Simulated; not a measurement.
# Al(111) / 5.5 Å vacuum / Os(0001): current against voltage

How does Al(111) / 5.5 Å vacuum / Os(0001) conduct as the bias rises, and where does the voltage fall?

Program: an electronic-structure code. Level of theory: plane-wave DFT, PBE, PAW files; density and current solved under bias between two reservoirs (Landauer), atoms on ideal sites; PAW set soft_1. Results are calculated unless marked as measured.

## (1) Set-up

The cell holds 24 atoms: 11 Al and 13 Os. Its edges and angles: a = 2.862 Å, b = 2.862 Å, c = 66.519 Å, α = 90.0°, β = 90.0°, γ = 120.0°. It derives from Al and Os. Regions: left lead, 11 atoms (11 Al); right lead, 13 atoms (13 Os). Vacuum lies along c.

## (2) Current against voltage

The density is solved on a 8×8 mesh with one point along the slab's normal, since vacuum closes the cell; the transmission takes a finer 18×18 mesh, because tunnelling weighs small parts of the zone. The current is taken at 300 K, and the energy step of 0.036 eV resolves that Fermi function; the density is filled with the wider smearing of 0.1 eV, which the coarser mesh needs. The outer part of each lead acts as a reservoir. Both signs of the bias are run because the two electrodes differ.

The input, input.yaml:

```yaml
crystal:
  lattice:
    - [2.862347037, 0.0, 0.0]
    - [-1.4311735185, 2.4788652485, 0.0]
    - [0.0, 0.0, 66.518673565]
  atoms:
    - { symbol: Al, position: [0.0, 0.0, 0.1052336077] }
    - { symbol: Al, position: [0.3333333333, 0.6666666667, 0.1403680511] }
    - { symbol: Al, position: [0.6666666667, 0.3333333333, 0.1755024945] }
    - { symbol: Al, position: [0.0, 0.0, 0.2106369378] }
    - { symbol: Al, position: [0.3333333333, 0.6666666667, 0.2457713812] }
    - { symbol: Al, position: [0.6666666667, 0.3333333333, 0.2809058246] }
    - { symbol: Al, position: [0.0, 0.0, 0.3160402679] }
    - { symbol: Al, position: [0.3333333333, 0.6666666667, 0.3511747113] }
    - { symbol: Al, position: [0.6666666667, 0.3333333333, 0.3863091547] }
    - { symbol: Al, position: [0.0, 0.0, 0.421443598] }
    - { symbol: Al, position: [0.3333333333, 0.6666666667, 0.4565780414] }
    - { symbol: Os, position: [0.3333333333, 0.6666666667, 0.5392615903] }
    - { symbol: Os, position: [0.6666666667, 0.3333333333, 0.5688869905] }
    - { symbol: Os, position: [0.3333333333, 0.6666666667, 0.5985123906] }
    - { symbol: Os, position: [0.6666666667, 0.3333333333, 0.6281377908] }
    - { symbol: Os, position: [0.3333333333, 0.6666666667, 0.657763191] }
    - { symbol: Os, position: [0.6666666667, 0.3333333333, 0.6873885911] }
    - { symbol: Os, position: [0.3333333333, 0.6666666667, 0.7170139913] }
    - { symbol: Os, position: [0.6666666667, 0.3333333333, 0.7466393915] }
    - { symbol: Os, position: [0.3333333333, 0.6666666667, 0.7762647916] }
    - { symbol: Os, position: [0.6666666667, 0.3333333333, 0.8058901918] }
    - { symbol: Os, position: [0.3333333333, 0.6666666667, 0.835515592] }
    - { symbol: Os, position: [0.6666666667, 0.3333333333, 0.8651409921] }
    - { symbol: Os, position: [0.3333333333, 0.6666666667, 0.8947663923] }
kpoints:
  mp_grid: { grid: [8, 8, 1] }
hamiltonian:
  xc: pbe
  pseudopotentials: { kind: paw, paw: { folder: soft_1 } }
scf:
  occupations: { method: fermi_dirac, width: 0.1 }
  max_iter: 80
output:
  current_voltage:
    leads: [[4, 5], [16, 18]]
    bias: [0.3, -0.3, 0.6, -0.6]
    kmesh: [18, 18]
    de: 0.036
    electrode_ends: [10, 11]
  write_potential: true
  write_density: true
  volumetric_format: npy
  elf: true
```

Command:

```console
$ dft run input.yaml --threads 4 --pin off --max-ram 15360MiB --backend cpu --events-out ev --progress --plain --runs-dir out
```

Numbers of over 12 decimals in the logs are rounded to 6 here.

What it wrote:

```text
Engine: dft, aarch64-unknown-linux-gnu
Pseudopotentials: kind: paw
Pseudopotential: Al, paw, valence charge 3, recommended cutoff 420 eV (normal), soft_1/Al.paw
Pseudopotential: Os, paw, valence charge 16, recommended cutoff 420 eV (normal), soft_1/Os.paw
Functional definition: PBE
  parameter kappa = 0.804
  parameter beta = 0.066725
  exchange = pbe_x(kappa = kappa, mu = beta*pi^2/3)
  correlation = pbe_c(beta = beta)
Crystal: 24 atoms, lattice volume = 471.975 Å³
Basis set: ecut = 420 eV, 9235 PW (Γ)
Bands: 145, of which v1, the nominal top of the filled ones, is band 121 counted from 1 (120 counted from 0)
Symmetry: 6 space group operations
Space group: P3m1 (ITA 156), of the structure as read, at distance tolerance 7.8e-5 Å
k-points: 10 of 64 (time reversal used)
Non-local potential: Al, projectors of the file, l = 0: 2, l = 1: 2, l = 2: 1
Non-local potential: Os, projectors of the file, l = 0: 3, l = 1: 2, l = 2: 2, l = 3: 1
PAW form: soft (Blöchl's): semilocal exchange-correlation on the pseudo side does not see the compensation charge
PAW one-centre angular grid: Al, 110 points (default); XC on 64 Gauss nodes
PAW one-centre angular grid: Os, 590 points (default); XC on 64 Gauss nodes
Initial wavefunctions: pseudopotential atomic-orbital guess
Functional: x = pbe(κ = 0.804, μ = 0.219515), c = pbe(β = 0.066725)
SCF iter   1: F=—  HF=-153926.011504 eV  |F-HF|=—  |Δ(HF+E_count)|=         —  Δρ=4.18e-2  dr2=5.38e1  ethr=3.10e-3  ⟨swp⟩=8.7  Hψ=6328  notcnv=0
preconditioner: auto → LDOS  [metal: Δε(μ)=0.017 eV  Ē_g=5.782 eV  σ=0.100 eV  W_gap=0.04  n_scr=50 (ndim 8)  ℏωp=20.0 eV  f_vac=0.184  D(μ)=13.57/eV (n_scr^D=48)  β→1.0]
SCF iter   2: F=—  HF=-153924.518100 eV  |F-HF|=—  |Δ(HF+E_count)|=    1.49e0  Δρ=2.80e-2  dr2=1.31e1  ethr=3.10e-3  ⟨swp⟩=3.6  Hψ=3597  notcnv=0
SCF iter   3: F=—  HF=-153922.876419 eV  |F-HF|=—  |Δ(HF+E_count)|=    1.64e0  Δρ=8.27e-3  dr2=1.68e0  ethr=3.10e-3  ⟨swp⟩=3.5  Hψ=3152  notcnv=0
SCF iter   4: F=—  HF=-153922.669919 eV  |F-HF|=—  |Δ(HF+E_count)|=   2.06e-1  Δρ=2.30e-3  dr2=1.56e-1  ethr=6.98e-4  ⟨swp⟩=2.8  Hψ=2687  notcnv=0
SCF iter   5: F=—  HF=-153922.657371 eV  |F-HF|=—  |Δ(HF+E_count)|=   1.25e-2  Δρ=5.71e-4  dr2=1.03e-2  ethr=6.47e-5  ⟨swp⟩=2.3  Hψ=2131  notcnv=0
SCF iter   6: F=—  HF=-153922.657400 eV  |F-HF|=—  |Δ(HF+E_count)|=   2.90e-5  Δρ=2.24e-4  dr2=8.72e-4  ethr=4.29e-6  ⟨swp⟩=2.2  Hψ=2156  notcnv=0
SCF iter   7: F=—  HF=-153922.657449 eV  |F-HF|=—  |Δ(HF+E_count)|=   4.87e-5  Δρ=9.71e-5  dr2=1.56e-4  ethr=3.62e-7  ⟨swp⟩=2.1  Hψ=2098  notcnv=0
SCF iter   8: F=—  HF=-153922.657470 eV  |F-HF|=—  |Δ(HF+E_count)|=   2.14e-5  Δρ=4.99e-5  dr2=4.67e-5  ethr=6.48e-8  ⟨swp⟩=2.0  Hψ=2165  notcnv=0
SCF iter   9: F=—  HF=-153922.657729 eV  |F-HF|=—  |Δ(HF+E_count)|=   2.59e-4  Δρ=1.73e-5  dr2=9.35e-6  ethr=1.94e-8  ⟨swp⟩=2.1  Hψ=2154  notcnv=0
SCF iter  10: F=—  HF=-153922.657729 eV  |F-HF|=—  |Δ(HF+E_count)|=   3.45e-7  Δρ=7.54e-6  dr2=1.04e-6  ethr=3.88e-9  ⟨swp⟩=2.0  Hψ=2119  notcnv=0
SCF iter  11: F=—  HF=-153922.657729 eV  |F-HF|=—  |Δ(HF+E_count)|=   1.43e-7  Δρ=2.62e-6  dr2=1.12e-7  ethr=4.34e-10  ⟨swp⟩=2.1  Hψ=1809  notcnv=0
SCF iter  12: F=-153922.657729 eV  HF=-153922.657729 eV  |F-HF|=1.85e-8  |Δ(HF+E_count)|=   3.73e-8  Δρ=1.31e-6  dr2=2.27e-8  ethr=4.15e-11  ⟨swp⟩=5.3  Hψ=3626  notcnv=0
SCF 1 converged in 12 iterations: F = -153922.657729 eV  dr2 = 2.27e-8
  greatest PAW one-centre occupation: 1.000 electrons in one spin orbital (limit 2), on the Os atom at site 19 (counted from 0), in its partial waves of l = 0
bias +0 V, iteration  1: dr2 2.83e-1 eV, mean Fermi level 12.0661 eV
bias +0 V, iteration  2: dr2 2.48e-3 eV, mean Fermi level 12.0692 eV
bias +0 V, iteration  3: dr2 3.50e-4 eV, mean Fermi level 12.0677 eV
bias +0 V, iteration  4: dr2 4.84e-5 eV, mean Fermi level 12.0681 eV
bias +0 V, iteration  5: dr2 9.62e-6 eV, mean Fermi level 12.0681 eV
bias +0 V, iteration  6: dr2 1.14e-6 eV, mean Fermi level 12.0681 eV
bias +0 V, iteration  7: dr2 7.28e-8 eV, mean Fermi level 12.0681 eV
bias +0.3 V, iteration  1: dr2 6.99e1 eV, mean Fermi level 12.1241 eV
bias +0.3 V, iteration  2: dr2 1.37e1 eV, mean Fermi level 12.0934 eV
bias +0.3 V, iteration  3: dr2 4.95e-2 eV, mean Fermi level 12.0698 eV
bias +0.3 V, iteration  4: dr2 9.60e-4 eV, mean Fermi level 12.0685 eV
bias +0.3 V, iteration  5: dr2 4.85e-5 eV, mean Fermi level 12.0687 eV
bias +0.3 V, iteration  6: dr2 5.31e-6 eV, mean Fermi level 12.0687 eV
bias +0.3 V, iteration  7: dr2 7.25e-7 eV, mean Fermi level 12.0687 eV
bias +0.3 V, iteration  8: dr2 8.14e-8 eV, mean Fermi level 12.0687 eV
bias -0.3 V, iteration  1: dr2 9.59e-3 eV, mean Fermi level 12.0675 eV
bias -0.3 V, iteration  2: dr2 4.39e-4 eV, mean Fermi level 12.0681 eV
bias -0.3 V, iteration  3: dr2 1.01e-5 eV, mean Fermi level 12.0682 eV
bias -0.3 V, iteration  4: dr2 1.99e-6 eV, mean Fermi level 12.0683 eV
bias -0.3 V, iteration  5: dr2 3.51e-7 eV, mean Fermi level 12.0682 eV
bias -0.3 V, iteration  6: dr2 4.47e-8 eV, mean Fermi level 12.0682 eV
bias +0.6 V, iteration  1: dr2 1.06e-1 eV, mean Fermi level 12.0695 eV
bias +0.6 V, iteration  2: dr2 1.25e-2 eV, mean Fermi level 12.0697 eV
bias +0.6 V, iteration  3: dr2 8.40e-4 eV, mean Fermi level 12.0703 eV
bias +0.6 V, iteration  4: dr2 2.79e-5 eV, mean Fermi level 12.0704 eV
bias +0.6 V, iteration  5: dr2 7.95e-6 eV, mean Fermi level 12.0703 eV
bias +0.6 V, iteration  6: dr2 3.02e-7 eV, mean Fermi level 12.0703 eV
bias +0.6 V, iteration  7: dr2 4.56e-8 eV, mean Fermi level 12.0703 eV
bias -0.6 V, iteration  1: dr2 1.09e-1 eV, mean Fermi level 12.0678 eV
bias -0.6 V, iteration  2: dr2 3.16e-3 eV, mean Fermi level 12.0691 eV
bias -0.6 V, iteration  3: dr2 2.42e-4 eV, mean Fermi level 12.0694 eV
bias -0.6 V, iteration  4: dr2 2.35e-5 eV, mean Fermi level 12.0696 eV
bias -0.6 V, iteration  5: dr2 5.11e-6 eV, mean Fermi level 12.0695 eV
bias -0.6 V, iteration  6: dr2 1.61e-6 eV, mean Fermi level 12.0695 eV
bias -0.6 V, iteration  7: dr2 6.36e-7 eV, mean Fermi level 12.0695 eV
bias -0.6 V, iteration  8: dr2 5.09e-8 eV, mean Fermi level 12.0696 eV
transmission: 137 of 1369 steps passed
transmission: 274 of 1369 steps passed
[...]
transmission: 1406 of 1406 steps passed
WARN: The output density's exchange-correlation potential varies sharply where the density is thin. Do not read a vacuum level from v_tot or v_xc, or from such a field of the output density. On a cell that repeats whose density bears no net charge and no dipole along the vacuum's axis use v_es (v_loc + v_h of the components); under efield.dipole_correction with no amplitude use v_es + v_field, which holds any externa [...]
SCF converged after 12 iterations
Free energy (F): -153922.657729 eV
Harris-Foulkes:  -153922.657729 eV  (|F-HF|=1.85e-8)
Internal energy: -153922.185284 eV  (E = F + TS)
E sigma→0 (E₀):  -153922.421506 eV
Entropy (-TS):   -0.472445 eV (-19.685 meV/atom)
Fermi energy:    12.058909 eV
--- Per-component energies (eV) ---
  E_band       = -3492.798936
  E_kinetic    = 6647.074715
  E_local      = -1752295.916661  (includes V_loc(G=0)·N_el)
  E_nonlocal   = 2666.349207
  E_hartree    = 873147.569350
  E_xc         = -3451.876407
  E_vxc        = -3517.812194  (∫ρ·V_xc dr)
  E_paw        = -122778.886051  (= ΣΔE_a)
  E_vpaw       = -3287.704051  (= ΣTr[D̂ρ^β])
  E_aug_tail   = 0.006198  (compensation charges beyond the density's cutoff)
  E_ewald      = 842143.494365
  E_smearing   = -0.472445  (= −TS)
  E_closure    = 0.000000  (closes the sum)
  Σ components = -153922.657729   (vs F -153922.657729, Δ=0.00e0)
--- Band table (eV; the first three rows and the last of 10) ---
  k-point 0: bands = [... 117 lower, 10.6667, 10.7541, 10.7729, 10.7729, 11.3793, 11.3793, 11.6181, 11.7954, ... 20 higher]
  k-point 1: bands = [... 117 lower, 10.8332, 10.8628, 11.1536, 11.2570, 11.3268, 11.3493, 11.4876, 11.6002, ... 20 higher]
  k-point 2: bands = [... 117 lower, 11.1499, 11.3519, 11.5606, 11.8239, 11.8667, 12.0217, 12.0223, 12.1536, ... 20 higher]
  k-point 9: bands = [... 117 lower, 11.4397, 11.5303, 11.7426, 11.7705, 11.8403, 12.2025, 12.4924, 12.7750, ... 20 higher]
--- Current–voltage curve ---
  leads      : [4, 5] from 7.00 to 30.37 and [16, 18] from 35.87 to 59.52 Å, reservoirs outside 21.87 and 44.47
  electrodes : end at 30.37 and 35.87 Å
  density    : 182 bands, filled at a thermal energy of 1.000e-1 eV; current at 300 K
  bias (V)   current (A)   every other point   every other energy   edges, levels   drop (V)   electrons moved   misfit (meV)   iterations
        +0      0.0000e0            0.0000e0             0.0000e0        0.0000e0     +0.000            0.00e0           41.4   7
      +0.3     9.7277e-7           7.8913e-7            9.7387e-7       7.8602e-9     +0.289           4.26e-3           40.8   8
      -0.3    -1.3908e-6          -1.4870e-6           -1.3935e-6       1.5074e-9     -0.287          -3.96e-3           39.2   6
      +0.6     1.8750e-6           1.4090e-6            1.8774e-6      7.8990e-11     +0.583           8.91e-3           39.2   7
      -0.6    -2.7214e-6          -2.6245e-6           -2.7188e-6       1.7716e-9     -0.576          -7.96e-3           35.9   8
  At 0 V the conductance is 4.2006e-6 S, 5.9201e13 S/m².
```

Run time: 10 min. Hardware: 4 threads of Arm Neoverse V1, shared host; peak memory 2.4 GiB.

The column dr2 measures how far the density is from self-consistency, as an energy; F and HF (Harris–Foulkes) agree once it is small.

This step gave:

```yaml
free_energy: -153922.6577 eV
energy_at_zero_smearing: -153922.4215 eV
fermi_energy: 12.06 eV
conductance_at_0_v: 5.92e13 S/m²
conductance_at_0_v_per_cell: 0.05421 G₀
current_at_0p3_v: 9.73e-7 A
voltage_drop_at_0p3_v: 0.2887 V
current_at_minus_0p3_v: -1.39e-6 A
voltage_drop_at_minus_0p3_v: -0.2865 V
current_at_0p6_v: 1.87e-6 A
voltage_drop_at_0p6_v: 0.5830 V
current_at_minus_0p6_v: -2.72e-6 A
voltage_drop_at_minus_0p6_v: -0.5758 V
cell_area: 7.095 Å²
i_v_at_the_lowest_positive_bias_per_cell: 0.04185 G₀
```

Cell area 7.095 Å². Table of current through one cell, I by bias:

```
bias (V)  current through one cell, I (μA)
  -0.600                             -2.72
  -0.300                             -1.39
   0.000                                 0
   0.300                             0.973
   0.600                              1.87
```

Curves for up to five of the biases; the window between the two Fermi levels is ±V/2. Table of transmission per spin, zone mean by energy, zero at the mean Fermi level; read off at these points:

```
energy (eV)     0 V   0.3 V  -0.3 V   0.6 V  -0.6 V
     -0.576       -       -       -  0.0424  0.0230
     -0.540       -       -       -  0.0428  0.0156
     -0.468       -       -       -  0.0520  0.0196
     -0.432       -  0.0454  0.0406  0.0533  0.0233
     -0.396       -  0.0463  0.0320  0.0538  0.0278
     -0.360       -  0.0527  0.0433  0.0444  0.0369
     -0.288  0.0490  0.0577  0.0502  0.0710  0.0400
     -0.252  0.0513  0.0558  0.0496  0.0400  0.0378
     -0.216  0.0594  0.0464  0.0507  0.0413  0.0639
     -0.144  0.0627  0.0678  0.0532  0.0345  0.0515
     -0.108  0.0548  0.0424  0.0608  0.0345  0.0545
     -0.072  0.0481  0.0439  0.0671  0.0293  0.0548
     -0.036  0.0594  0.0389  0.0654  0.0347  0.0559
      0.000  0.0545  0.0367  0.0656  0.0479  0.0601
      0.036  0.0463  0.0371  0.0537  0.0382  0.0691
      0.072  0.0453  0.0311  0.0524  0.0395  0.0721
      0.108  0.0403  0.0387  0.0778  0.0427  0.0681
      0.144  0.0387  0.0457  0.0493  0.0458  0.0648
      0.180  0.0414  0.0419  0.0507  0.0493  0.0554
      0.216  0.0329  0.0419  0.0450  0.0399  0.0640
      0.252  0.0522  0.0449  0.0413  0.0330  0.0649
      0.288  0.0442  0.0461  0.0407  0.0304  0.0524
      0.360       -  0.0421  0.0376  0.0374  0.0459
      0.396       -  0.0375  0.0572  0.0281  0.0439
      0.432       -  0.0358  0.0482  0.0304  0.0667
      0.468       -       -       -  0.0377  0.0462
      0.540       -       -       -  0.0263  0.0499
      0.576       -       -       -  0.0254  0.0491
```

Table of open channels of the leads at 0 V, zone mean by energy, zero at the Fermi level:

```
energy (eV)  channels left  channels right
     -0.288           1.24            1.41
     -0.252           1.28            1.38
     -0.216           1.28            1.38
     -0.180           1.32            1.34
     -0.144           1.35            1.30
     -0.108           1.32            1.30
     -0.072           1.32            1.30
     -0.036           1.30            1.30
      0.000           1.34            1.38
      0.036           1.37            1.38
      0.072           1.37            1.41
      0.108           1.37            1.40
      0.144           1.37            1.40
      0.180           1.30            1.41
      0.216           1.37            1.23
      0.252           1.37            1.38
      0.288           1.43            1.30
```

Hartree potential energy less that at 0 V, planar mean against z:

```
z (Å)  0.3 V (eV)  -0.3 V (eV)  0.6 V (eV)  -0.6 V (eV)
    0    -0.00109     -0.00184    -0.00366     -0.00444
    5       0.138       -0.140       0.277       -0.281
   10       0.151       -0.148       0.302       -0.295
   15       0.149       -0.149       0.299       -0.296
   20       0.146       -0.141       0.296       -0.284
   25       0.145       -0.142       0.295       -0.288
   30       0.146       -0.144       0.293       -0.287
   35      -0.135        0.127      -0.279        0.255
   40      -0.140        0.140      -0.284        0.281
   45      -0.143        0.145      -0.287        0.289
   50      -0.147        0.148      -0.293        0.297
   55      -0.149        0.150      -0.297        0.300
   60      -0.150        0.151      -0.298        0.302
   65     -0.0451       0.0431     -0.0921       0.0860
```

Electrostatic potential energy in the ca plane at fractional y = 0.667, with atoms of Al and Os within 0.2 Å of it. With pseudopotentials it is smooth inside the atoms' cores, unlike the true potential.

Ten even steps from '0' (-58 eV) to '9' (17 eV), each cell a mean:
```
87788988778999999999999999999989986568998899
87788988778999999999999999999989986567998899
88889998888998778999999999998667888778886678
99999999999987777899999999985213788888841137
99999999999987997799999999972000489999710015
99999999999987997799999999972000489999610005
99999999999987787899999999984102689888741137
98889998889998778999999999998657888778876578
```
Columns run along c (16.0 Å, from fractional 0.38 to 0.62 of the cell; values clipped at the 3rd and 97th percentile), rows up along a (2.9 Å). Atoms in or near the plane, at fractional coordinates: Al at (0.46, 0.33), Os at (0.54, 0.33), Os at (0.60, 0.33).

ELF in the ca plane at fractional y = 0.667, with atoms of Al and Os within 0.2 Å of it. It is the smooth field of the valence electrons, not physical close to the nuclei.

Values, 5 rows by 16 columns, each cell a mean:
```
0.51 0.60 0.61 0.51 0.47 0.66 0.55 0.10 0.04 0.25 0.37 0.33 0.31 0.31 0.34 0.34
0.59 0.55 0.56 0.58 0.52 0.63 0.61 0.13 0.04 0.20 0.33 0.34 0.31 0.32 0.34 0.33
0.60 0.37 0.38 0.60 0.55 0.18 0.59 0.20 0.03 0.14 0.50 0.50 0.32 0.32 0.50 0.48
0.59 0.33 0.34 0.59 0.54 0.21 0.56 0.21 0.03 0.13 0.51 0.49 0.31 0.31 0.49 0.48
0.61 0.50 0.50 0.61 0.54 0.49 0.63 0.15 0.03 0.17 0.38 0.40 0.31 0.32 0.39 0.38
```
Columns run along c (16.0 Å, from fractional 0.38 to 0.62 of the cell), rows up along a (2.9 Å). Atoms in or near the plane, at fractional coordinates: Al at (0.46, 0.33), Os at (0.54, 0.33), Os at (0.60, 0.33).

Valence density in the ca plane at fractional y = 0.667, with atoms of Al and Os within 0.2 Å of it. It is the smooth field of the valence electrons, not physical close to the nuclei.

Ten steps, logarithmic in the rise over the least value, from '0' (0.0 e/Å³) to '9' (8.1 e/Å³), each cell a mean:
```
22222222222222222110000000123333345654333333
22222222222222222110000000123333345654333333
22222222222222222210000000124555444544445554
22222222222222222210000000136887543444478875
22221122222222111210000000148999643333589996
22221112222222111210000000248999643333589996
22222222222222212210000000136898543334478975
22222222222222222210000000124565444444456654
```
Columns run along c (16.0 Å, from fractional 0.38 to 0.62 of the cell), rows up along a (2.9 Å). Atoms in or near the plane, at fractional coordinates: Al at (0.46, 0.33), Os at (0.54, 0.33), Os at (0.60, 0.33).

The biased cycles converged, and the potential of a lead differs from one period to the next by at most 41 meV, within some hundredths of an eV as wanted.

By hand: at 0.6 V the transmission averages 0.0405 per spin between −V/2 and V/2, so I ≈ G0 T V = 7.748×10⁻⁵ S × 0.0405 × 0.6 V = 1.9e-6 A, against 1.9e-6 A from the program's sum.

## (3) Slope of the curve

This step: plane-wave DFT, PBE, PAW files; density and current solved under bias between two reservoirs (Landauer), differences of the sweep; PAW set soft_1.

The dI/dV by differences by bias:

```
bias (V)  dI/dV by differences (G0 a cell)
  -0.450                            0.0572
  -0.150                            0.0598
   0.150                            0.0418
   0.450                            0.0388
```

Rectification, by row:

```
|V| (V)  I(+V) / |I(-V)|
    0.3           0.6995
    0.6            0.689
```

(Continued in part 2 of 2.)

[Logs are printed without paths, hosts, clocks, repeated set-up lines and the standing remarks that a program may print on its own settings, such as how far it seeks lower states.]

[Hosts, paths, dates, database ids (printed as entryN), source tags and the programs' standing remarks are cut or masked in the printed files.]
